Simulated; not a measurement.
## LiBeF3 (model cell, started as cubic perovskite with Be in the octahedra), mode at Γ of 208.5i cm⁻¹, pattern of space group no. 99: energy from the parent against largest atomic shift, fitted and tested on a withheld row

System: LiBeF3 (model cell, started as cubic perovskite with Be in the octahedra), mode at Γ of 208.5i cm⁻¹, pattern of space group no. 99, 1 Li, 1 Be and 3 F in the cell. Cell as run: a = 3.497, b = 3.497, c = 3.497 Å, angles 90.0, 90.0, 90.0°, 5 atoms. From the study “What LiBeF3 (model cell, started as cubic perovskite with Be in the octahedra) distorts into”.

Method: DFT PBE, scalar-relativistic, plane waves, PAW; PAW set soft_1. Settings shared by all rows: cutoff 420 eV. Each path keeps the symmetry of its pattern, so a lower phase may lie along a pattern not tried. The starting cell was built on a prototype and not taken from a measurement, so the phase need not exist.

Results; the value marked ? is withheld:

| largest atomic shift (Å) | energy from the parent (meV/atom) |
| --- | --- |
| 0 | 0.00 |
| 0.04 | -0.24 |
| 0.08 | -0.94 |
| 0.14 | -2.79 |
| 0.22 | -6.52 |
| 0.32 | ? |
| 0.45 | -18.93 |
| 0.6 | -19.27 |

Q: Fit the rows given and predict the energy from the parent at largest atomic shift = 0.32 Å.

**Law.** Measured from the parent, where it is zero, the energy is expanded in even powers of the amplitude, as for a mode whose two signs are alike. In symbols, E = c2 u² + c4 u⁴ + c6 u⁶, with energy from the parent in meV/atom.

**Fit.** Least squares on 6 rows gives c2 = -148.042, c4 = 278.297 and c6 = -43.768.

| largest atomic shift (Å) | computed | fit | computed − fit |
| --- | --- | --- | --- |
| 0.04 | -0.24 | -0.236 | -0.004 |
| 0.08 | -0.94 | -0.936 | -0.004 |
| 0.14 | -2.79 | -2.795 | 0.005 |
| 0.22 | -6.52 | -6.518 | -0.002 |
| 0.45 | -18.93 | -18.930 | 0.000 |
| 0.6 | -19.27 | -19.270 | 0.000 |

The quadratic term is negative, so the parent is unstable along this mode; the fit's minimum lies at u = 0.534 Å, 20.6 meV/atom down.

**Prediction.** At largest atomic shift = 0.32 Å the law predicts -12.288 meV/atom. The computed value is -12.28 meV/atom, 0.008 above the prediction (0.1 % of it). The row lies between fitted rows, so this is an interpolation. The miss is 2.7 times the rms residual of the fit, 0.003.

Measured cost of this study's runs, whether or not they are used above (PBE, LiBeF3, 5 atoms, cutoff 420 eV), all on 4 threads of Arm Neoverse V1, shared host:

| run | k-mesh | q-mesh | runs | wall time |
| --- | --- | --- | --- | --- |
| SCF | 6×6×6 | – | 1 | 0.46 s |
| cell relaxation | 6×6×6 | – | 1 | 2.2 s |
| cell relaxation | 8×8×8 | – | 1 | 1.2 s |
| DFPT phonons | 8×8×8 | – | 1 | 18 s |
| DFPT phonons | 8×8×8 | 4×4×4 | 1 | 3.8 min |
| SCF | 8×8×8 | – | 8 | 0.6 to 2 s each |

[Hosts, paths, dates, database ids (printed as entryN), source tags and the programs' standing remarks are cut or masked in the printed files.]
